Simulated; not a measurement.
## Quasiparticle gap of HfS2 (1T monolayer)

Aim: the quasiparticle gap of HfS2 (1T monolayer), starting from PBE.

Calculated with an electronic-structure code; PBE, then G0W0 on it, plane waves, PAW.

### Step 1. The starting structure

The cell holds 3 atoms: 1 Hf and 2 S. Its edges and angles: a = 3.640 Å, b = 3.640 Å, c = 33.000 Å, α = 90.0°, β = 90.0°, γ = 120.0°. Vacuum lies along c.

The start is a generated structure, not a measured one. At the settings of the band run the largest force is still 0.07 eV/Å. Spin-orbit coupling is left out unless a step names it. The Coulomb interaction is cut off across the vacuum.

### Step 2. Relaxing the structure

The structure is relaxed first.

This step: DFT, PBE-D3(BJ), plane waves, PAW; PAW set soft_1.

Contents of input.yaml:

```yaml
crystal:
  lattice:
    - [3.64, 0.0, 0.0]
    - [-1.82, 3.1523324698, 0.0]
    - [0.0, 0.0, 33.0]
  atoms:
    - { symbol: Hf, position: [0.0, 0.0, 0.5] }
    - { symbol: S, position: [0.3333333333, 0.6666666667, 0.5439393939] }
    - { symbol: S, position: [0.6666666667, 0.3333333333, 0.4560606061] }
  periodic: [true, true, false]
kpoints:
  mp_grid: { grid: [6, 6, 1] }
hamiltonian:
  xc: pbe
  dispersion: d3bj
  pseudopotentials: { kind: paw, paw: { folder: soft_1 } }
scf:
  occupations: { method: fermi_dirac, width: 0.02 }
relax:
  f_tol: 0.01
  max_steps: 100
  cell: {}
```

Started as:

```console
$ dft run input.yaml --threads 3 --pin off --max-ram 92160MiB --backend cuda --events-out ev --progress --plain --runs-dir out --devices 1 --max-vram 13GiB
```

Numbers of over 12 decimals in the logs are rounded to 6 here.

The program printed:

```text
GPUs: using 1 of 1 available (devices: 1).
Engine: dft, x86_64-unknown-linux-gnu
Pseudopotentials: kind: paw
Pseudopotential: Hf, paw, valence charge 26, recommended cutoff 420 eV (normal), soft_1/Hf.paw
Pseudopotential: S, paw, valence charge 6, recommended cutoff 420 eV (normal), soft_1/S.paw
Functional definition: PBE
  parameter kappa = 0.804
  parameter beta = 0.066725
  exchange = pbe_x(kappa = kappa, mu = beta*pi^2/3)
  correlation = pbe_c(beta = beta)
device memory: the entry about to start is reckoned to put 2.9 GiB on a device that reports 57.9 GiB free (of which the cap on the GPU budget leaves the run 13.0 GiB)
GPU FFT provider: cuFFT
GPU libraries: cuBLAS 13.8.2, cuFFT 12.4.0, cuSOLVER 12.3.4
Crystal: 3 atoms, lattice volume = 378.658 Å³
Basis set: ecut = 420 eV, 7311 PW (Γ), exchange–correlation on 50×50×450 points (8 copies of the dense FFT grid, shifted against one another)
Bands: 23, of which v1, the nominal top of the filled ones, is band 19 counted from 1 (18 counted from 0)
Symmetry: 12 space group operations
Space group: P-3m1 (ITA 164), of the structure as read, at distance tolerance 7.2e-5 Å
k-points: 7 of 36
Non-local potential: Hf, projectors of the file, l = 0: 3, l = 1: 2, l = 2: 2, l = 3: 3
Non-local potential: S, projectors of the file, l = 0: 2, l = 1: 2, l = 2: 1
PAW form: soft (Blöchl's): semilocal exchange-correlation on the pseudo side does not see the compensation charge
PAW one-centre angular grid: Hf, 590 points (default); XC on 64 Gauss nodes
PAW one-centre angular grid: S, 110 points (default); XC on 64 Gauss nodes
Initial density: superposition of atomic densities (neutral atoms: chi_scale 0, normalization atom)
Initial wavefunctions: pseudopotential atomic-orbital guess
GPU buffer pool allocated for 140625 grid points (all kernels)
GPU transforms: local potential and band sums: pruned to the plane-wave sphere, on 25×25×225
Functional: x = pbe(κ = 0.804, μ = 0.219515), c = pbe(β = 0.066725)
SCF iter   1: F=—  HF=-17532.634914 eV  |F-HF|=—  |Δ(HF+E_count)|=         —  Δρ=2.26e-2  dr2=3.16e0  ethr=3.10e-3  ⟨swp⟩=16.0  Hψ=1301  notcnv=0
preconditioner: auto → Resta (q_TF=auto, 1.860 Å⁻¹)  ε∞=1.8  [insulator: Δε(μ)=2.249 eV  Ē_g=11.531 eV  σ=0.020 eV  W_gap=1.00  n_scr=18 (ndim 8)  ℏωp=10.5 eV  f_vac=0.795  D(μ)=0.00/eV (n_scr^D=0)  ε∞_Penn≈1.8  vacuum switching on, ρ_ref=9.6e-3 e/Å³]
SCF iter   2: F=—  HF=-17531.793442 eV  |F-HF|=—  |Δ(HF+E_count)|=   8.41e-1  Δρ=9.21e-3  dr2=4.44e-1  ethr=3.10e-3  ⟨swp⟩=4.0  Hψ=448  notcnv=0
SCF iter   3: F=—  HF=-17531.721556 eV  |F-HF|=—  |Δ(HF+E_count)|=   7.19e-2  Δρ=4.80e-3  dr2=9.39e-2  ethr=1.17e-3  ⟨swp⟩=4.3  Hψ=441  notcnv=0
SCF iter   4: F=—  HF=-17531.712944 eV  |F-HF|=—  |Δ(HF+E_count)|=   8.61e-3  Δρ=2.27e-3  dr2=1.47e-2  ethr=2.47e-4  ⟨swp⟩=3.3  Hψ=378  notcnv=0
SCF iter   5: F=—  HF=-17531.713966 eV  |F-HF|=—  |Δ(HF+E_count)|=   1.02e-3  Δρ=5.30e-4  dr2=9.25e-4  ethr=3.88e-5  ⟨swp⟩=3.4  Hψ=334  notcnv=0
SCF iter   6: F=—  HF=-17531.713960 eV  |F-HF|=—  |Δ(HF+E_count)|=   5.77e-6  Δρ=1.20e-4  dr2=4.17e-5  ethr=2.44e-6  ⟨swp⟩=3.3  Hψ=359  notcnv=0
SCF iter   7: F=—  HF=-17531.714106 eV  |F-HF|=—  |Δ(HF+E_count)|=   1.46e-4  Δρ=3.66e-5  dr2=4.01e-6  ethr=1.10e-7  ⟨swp⟩=3.1  Hψ=376  notcnv=0
SCF iter   8: F=—  HF=-17531.714105 eV  |F-HF|=—  |Δ(HF+E_count)|=   1.18e-6  Δρ=8.97e-6  dr2=2.27e-7  ethr=1.06e-8  ⟨swp⟩=3.1  Hψ=360  notcnv=0
SCF iter   9: F=-17531.714105 eV  HF=-17531.714105 eV  |F-HF|=1.09e-8  |Δ(HF+E_count)|=   7.82e-8  Δρ=2.20e-6  dr2=1.85e-8  ethr=2.63e-10  ⟨swp⟩=7.4  Hψ=863  notcnv=0
SCF 1 converged in 9 iterations: F = -17531.714105 eV  dr2 = 1.85e-8
  greatest PAW one-centre occupation: 0.999 electrons in one spin orbital (limit 2), on the Hf atom at site 0 (counted from 0), in its partial waves of l = 0
relax step   1: F+E_penalty+E_count = -17531.71410469 eV  Δ(F+E_penalty+E_count) = +0.000e0 eV  max|allowed force component| = 5.918e-2 eV/Å  Δτ_max = 0.0000 Å  P = -0.611 N/m  Ω = 378.658 Å³  fix = [c, alpha, beta]  reactions: c -0.000 N/m  (9 SCF iters, dr2 threshold 1.00e-7 eV, accepted)
[...]
relax step   2: F+E_penalty+E_count = -17531.71607105 eV  Δ(F+E_penalty+E_count) = -1.966e-3 eV  max|allowed force component| = 3.789e-2 eV/Å  Δτ_max = 0.0008 Å  P = +0.045 N/m  Ω = 375.275 Å³  energy of the carried Pulay correction = +1.217e-4 eV  fix = [c, alpha, beta]  reactions: c +0.000 N/m  (6 SCF iters, dr2 threshold 3.00e-7 eV, accepted)
[...]
relax step   3: F+E_penalty+E_count = -17531.71609700 eV  Δ(F+E_penalty+E_count) = -2.595e-5 eV  max|allowed force component| = 3.297e-2 eV/Å  Δτ_max = 0.0079 Å  P = +0.009 N/m  Ω = 374.318 Å³  energy of the carried Pulay correction = +1.563e-4 eV  fix = [c, alpha, beta]  (5 SCF iters, dr2 threshold 8.97e-8 eV, rejected (line search))
[...]
relax step   4: F+E_penalty+E_count = -17531.71621399 eV  Δ(F+E_penalty+E_count) = -1.429e-4 eV  max|allowed force component| = 4.804e-5 eV/Å  Δτ_max = 0.0038 Å  P = -0.001 N/m  Ω = 374.961 Å³  energy of the carried Pulay correction = +1.331e-4 eV  fix = [c, alpha, beta]  reactions: c -0.000 N/m  (8 SCF iters, accepted)
[...]
relax step   5: F+E_penalty+E_count = -17531.71607784 eV  Δ(F+E_penalty+E_count) = +1.362e-4 eV  max|allowed force component| = 7.206e-5 eV/Å  Δτ_max = 0.0000 Å  P = -0.002 N/m  Ω = 374.961 Å³  fix = [c, alpha, beta]  reactions: c -0.000 N/m  stress off target by 1.86e-3 N/m on what of the cell is left free  SCF on the basis re-selected at this cell (its energy is not comparable with the rows above)  (8 SCF iters)
basis re-selected at this cell: Δ(F+E_penalty+E_count) = +1.362e-4 eV, ΔP = -0.001 N/m vs the last step (what re-selecting the basis moved, of the pressure what is left beyond the Pulay correction that the steps carried, after the strain that the cell walked since its last selection, with what the two solves' SCF thresholds leave and, on support functions, any second-order correction that the steps lacked; it is no m [...]
SCF converged after 8 iterations
Free energy (F): -17531.716078 eV
Harris-Foulkes:  -17531.716078 eV  (|F-HF|=1.09e-10)
Internal energy: -17531.716078 eV  (E = F + TS)
E sigma→0 (E₀):  -17531.716078 eV
Fermi energy:    -5.736036 eV
--- Per-component energies (eV) ---
  E_band       = -790.054052
  E_kinetic    = 615.966954
  E_local      = -89878.990443  (includes V_loc(G=0)·N_el)
  E_nonlocal   = 130.049933
  E_hartree    = 44420.563522
  E_xc         = -443.790669
  E_vxc        = -419.383647  (∫ρ·V_xc dr)
  E_paw        = -8914.804383  (= ΣΔE_a)
  E_vpaw       = -78.823989  (= ΣTr[D̂ρ^β])
  E_aug_tail   = 0.000081  (compensation charges beyond the density's cutoff)
  E_ewald      = 36539.972744
  E_disp       = -0.683815  (pairwise vdW)
  E_smearing   = -0.000000  (= −TS)
  E_closure    = -0.000000  (closes the sum)
  Σ components = -17531.716078   (vs F -17531.716078, Δ=0.00e0)
--- Forces (eV/Å), atoms counted from 1 ---
  atom   1  Hf     0.00000000     0.00000000     0.00000000
  atom   2  S      0.00000000     0.00000000     0.00007206
  atom   3  S      0.00000000    -0.00000000    -0.00007206
  max |Σ_I F_I| component: 1.85e-17 eV/Å
--- 2D stress c σ (N/m, compression-positive) ---
       -0.001855      -0.000000       0.000000
        0.000000      -0.001855       0.000000
        0.000000       0.000000       0.000000
  P = ½ c Tr σ = -0.0019 N/m
--- Band table (eV; the first three rows and the last of 7) ---
  k-point 0: bands = [... 15 lower, -8.9666, -7.2548, -6.3414, -6.3414, -4.2908, -4.2908, -3.5763, -1.0338]
  k-point 1: bands = [... 15 lower, -8.8205, -7.8625, -6.9288, -6.8541, -4.4290, -3.5148, -3.0522, -1.4609]
  k-point 2: bands = [... 15 lower, -8.8885, -8.7048, -7.3858, -7.2490, -4.9391, -2.6014, -2.3729, -0.6274]
  k-point 6: bands = [... 15 lower, -9.7984, -8.2332, -8.2332, -8.1521, -3.5361, -2.7290, -2.7290, -0.4103]
--- Relaxed structure (4 steps of the walk, 3 accepted, 1 SCFs on fresh bases) ---
  F+E_penalty+E_count = -17531.71607784 eV   max|allowed force component| = 7.206e-5 eV/Å   (the final SCF, on the basis selected at the relaxed cell)
  cell:  # Å, volume = 374.9605 Å³
    - [3.622184, 0.0, 0.0]
    - [-1.811092, 3.136903, 0.0]
    - [0.0, 0.0, 33.0]
  atoms:
    - { symbol: Hf, position: [0, 0, 0.500000] }
    - { symbol: S, position: [0.333333, 0.666667, 0.544031] }
    - { symbol: S, position: [0.666667, 0.333333, 0.455969] }
```

It took 13 s on 1 × NVIDIA H100 80GB HBM3 (shared by 6 runs) with 3 threads of AMD EPYC 7R13 (Zen 3), shared host; peak memory 1 GiB.

Relaxation path:

```csv
step,energy less that of the first step (eV),largest force component (eV/Å),volume (Å³)
1,0.0000,0.0592,378.66
2,-0.0020,0.0379,375.27
3,-0.0020,0.0330,374.32
4,-0.0021,0.0000,374.96
5*,-0.0020,0.0001,374.96
```

Relaxation steps marked * repeat the geometry before them on a plane-wave basis chosen anew for their cell, so energy and pressure can jump there. Relaxation step 3 was tried and not accepted.

The run keeps the 12 symmetry operations that it works with, so distortions that break them were not tested.

```csv
cell as run,before,after,change
a (Å),3.640,3.622,-0.5 %
b (Å),3.640,3.622,-0.5 %
```

The relaxed structure:

```
Hf S
1.0
     3.62218    0.00000    0.00000
    -1.81109    3.13690    0.00000
     0.00000    0.00000   33.00000
Hf S
1 2
Direct
  0.00000 0.00000 0.50000
  0.33333 0.66667 0.54403
  0.66667 0.33333 0.45597
```

The program's warnings for this run: band table not solved further.

### Step 3. Bands along the symmetry lines

Levels along a band path and on the mesh show where this functional puts the band edges.

This step: DFT, PBE, plane waves, PAW; PAW set soft_1.

The cell differs from the one that the last finished run ended in (c 33.000 → 29.000 Å).

Contents of input.yaml:

```yaml
crystal:
  lattice:
    - [3.6221838344, 0.0, 0.0]
    - [-1.8110919172, 3.1369032178, 0.0]
    - [0.0, 0.0, 29.0]
  atoms:
    - { symbol: Hf, position: [0.0, 0.0, 0.5] }
    - { symbol: S, position: [0.3333333333, 0.6666666667, 0.5501038486] }
    - { symbol: S, position: [0.6666666667, 0.3333333333, 0.4498961514] }
  periodic: [true, true, false]
kpoints:
  mp_grid: { grid: [6, 6, 1] }
  band_path:
    path:
      - [0, 0, 0]
      - [0.5, 0, 0]
      - [0.3333333333333, 0.3333333333333, 0]
      - [0, 0, 0]
    npoints: 10
hamiltonian:
  xc: pbe
  pseudopotentials: { kind: paw, paw: { folder: soft_1 } }
scf:
  occupations: { method: fermi_dirac, width: 0.02 }
  n_extra_bands: 5
output:
  eigenvalues: true
  forces: true
  stress: true
  write_density: true
  write_potential: true
  elf: true
  volumetric_format: npy
```

The program printed:

```text
[...]
GPUs: using 1 of 1 available (devices: 1).
[...]
GPU FFT provider: cuFFT
GPU libraries: cuBLAS 13.8.2, cuFFT 12.4.0, cuSOLVER 12.3.4
Crystal: 3 atoms, lattice volume = 329.511 Å³
Basis set: ecut = 420 eV, 6337 PW (Γ), exchange–correlation on 50×50×400 points (8 copies of the dense FFT grid, shifted against one another)
Bands: 24, of which v1, the nominal top of the filled ones, is band 19 counted from 1 (18 counted from 0)
Symmetry: 12 space group operations
[...]
k-points: 7 of 36
[...]
GPU buffer pool allocated for 125000 grid points (all kernels)
[...]
SCF iter   1: F=—  HF=-17531.936076 eV  |F-HF|=—  |Δ(HF+E_count)|=         —  Δρ=2.41e-2  dr2=3.10e0  ethr=3.10e-3  ⟨swp⟩=16.3  Hψ=1419  notcnv=0
[...]
SCF iter   9: F=-17531.032270 eV  HF=-17531.032270 eV  |F-HF|=5.56e-8  |Δ(HF+E_count)|=   1.61e-7  Δρ=3.32e-6  dr2=6.80e-8  ethr=2.63e-10  ⟨swp⟩=26.4  Hψ=2232  notcnv=0
SCF 1 converged in 9 iterations: F = -17531.032270 eV  dr2 = 6.80e-8
[...]
NSCF: frozen V_eff on 31 k-points, pencils in batches of 32, up to order 108
WARN: The input density's exchange-correlation potential varies sharply where the density is thin. Do not read a vacuum level from v_tot or v_xc, or from such a field of the output density. On a cell that repeats whose density bears no net charge and no dipole along the vacuum's axis use v_es (v_loc + v_h of the components); under efield.dipole_correction with no amplitude use v_es + v_field, which holds any external [...]
SCF converged after 9 iterations
Free energy (F): -17531.032270 eV
[...]
Internal energy: -17531.032270 eV  (E = F + TS)
E sigma→0 (E₀):  -17531.032270 eV
Fermi energy:    -5.735964 eV
[...]
--- Forces (eV/Å), atoms counted from 1 ---
  atom   1  Hf     0.00000000     0.00000000     0.00000000
  atom   2  S     -0.00000000    -0.00000000     0.07279974
  atom   3  S      0.00000000     0.00000000    -0.07279974
  max |Σ_I F_I| component: 1.39e-17 eV/Å
--- 2D stress c σ (N/m, compression-positive) ---
        1.066922       0.000000       0.000000
        0.000000       1.066922       0.000000
        0.000000       0.000000       0.000000
  P = ½ c Tr σ = 1.0669 N/m
--- Band table (eV; the first three rows and the last of 7) ---
  k-point 0: bands = [... 15 lower, -8.9665, -7.2547, -6.3413, -6.3413, -4.2906, -4.2906, -3.5761, -1.0336, ... 1 higher]
  k-point 1: bands = [... 15 lower, -8.8204, -7.8624, -6.9288, -6.8540, -4.4289, -3.5147, -3.0521, -1.4608, ... 1 higher]
  k-point 2: bands = [... 15 lower, -8.8884, -8.7047, -7.3857, -7.2490, -4.9390, -2.6012, -2.3728, -0.6273, ... 1 higher]
  k-point 6: bands = [... 15 lower, -9.7984, -8.2331, -8.2331, -8.1521, -3.5359, -2.7288, -2.7288, -0.4102, ... 1 higher]
```

The job ended after 4.2 s (1 × NVIDIA H100 80GB HBM3 (shared by 6 runs) with 3 threads; peak memory 1 GiB).

The column dr2 measures how far the density is from self-consistency, as an energy; F and HF (Harris–Foulkes) agree once it is small.

Numbers from this step:

```yaml
filled_bands: 19
gap: 1.219 eV
valence_top_at: Γ
conduction_bottom_at: M
least_direct_gap: 2.051 eV
cell_height: 29.00 Å
thickness_between_outer_atoms: 2.906 Å
ionisation_potential_top_face: 6.341 eV
electron_affinity_top_face: 5.122 eV
```

Over mesh and path the gap is 1.219 eV, from k = Γ to k = (0.500, 0.000, 0.000). The least direct gap found is 2.051 eV, at k = Γ. The program's warnings for this run: xc potential rough in thin density.

The electronic bands at the labelled points (eV, zero at the top of the highest nominally filled band):

```csv
point,band 16,band 17,band 18,band 19,band 20,band 21,band 22,band 23
Γ,-2.63,-0.91,0.00,0.00,2.05,2.05,2.77,5.31
halfway,-2.42,-2.38,-0.90,-0.57,1.64,3.34,3.66,5.04
M,-2.43,-2.33,-1.31,-1.05,1.22,4.14,4.23,6.24
halfway,-2.42,-2.25,-1.92,-1.40,2.07,3.89,3.95,5.62
K,-3.46,-1.89,-1.89,-1.81,2.81,3.61,3.61,5.93
halfway,-2.74,-2.13,-1.58,-0.60,2.39,2.63,4.12,5.02
Γ,-2.63,-0.91,0.00,0.00,2.05,2.05,2.77,5.31
```

Valence density in the ca plane at fractional y = 0.000, with atoms of Hf within 0.2 Å of it. It is the smooth field of the valence electrons, not physical close to the nuclei.

Ten steps, logarithmic in the rise over the least value, from '0' (0 e/Å³) to '9' (44 e/Å³), each cell a mean:
```
00000000000000000000002698410000000000000000
00000000000000000000001344210000000000000000
00000000000000000000011111111000000000000000
00000000000000000000111000011100000000000000
00000000000000000001111000011100000000000000
00000000000000000000111000011100000000000000
00000000000000000000001122110000000000000000
00000000000000000000002576310000000000000000
00000000000000000000003799510000000000000000
```
Columns run along c (16.0 Å, from fractional 0.20 to 0.75 of the cell), rows up along a (3.6 Å). Atoms in or near the plane, at fractional coordinates: Hf at (0.50, 0.00).

Electrostatic potential energy in the ca plane at fractional y = 0.000, with atoms of Hf within 0.2 Å of it. With pseudopotentials it is smooth inside the atoms' cores, unlike the true potential.

Ten even steps from '0' (-34 eV) to '9' (0 eV), each cell a mean:
```
99999999999999999999861000047899999999999999
99999999999999999999874100268999999999999999
99999999999999999999887655678899999999999999
99999999999999999998888888887899999999999999
99999999999999999998778888887889999999999999
99999999999999999998888777788899999999999999
99999999999999999999886322578999999999999999
99999999999999999999873000158999999999999999
99999999999999999999861021037899999999999999
```
Columns run along c (16.0 Å, from fractional 0.20 to 0.75 of the cell; values clipped at the 3rd and 97th percentile), rows up along a (3.6 Å). Atoms in or near the plane, at fractional coordinates: Hf at (0.50, 0.00).

[end of part 1 of 2]

[Paths, hosts, dates, memory and timing lines, banners, echoed tables and standing remarks are left out of the program output.]

[Logs are printed without paths, hosts, clocks, repeated set-up lines and the standing remarks that a program may print on its own settings, such as how far it seeks lower states.]

[Runs of the session that timed out or met a known fault of the program may be left out.]

[Cells called generated may have been cut or substituted from an entry of the Crystallography Open Database or the Materials Project.]

[Hosts, paths, dates, database ids (printed as entryN), source tags and the programs' standing remarks are cut or masked in the printed files.]
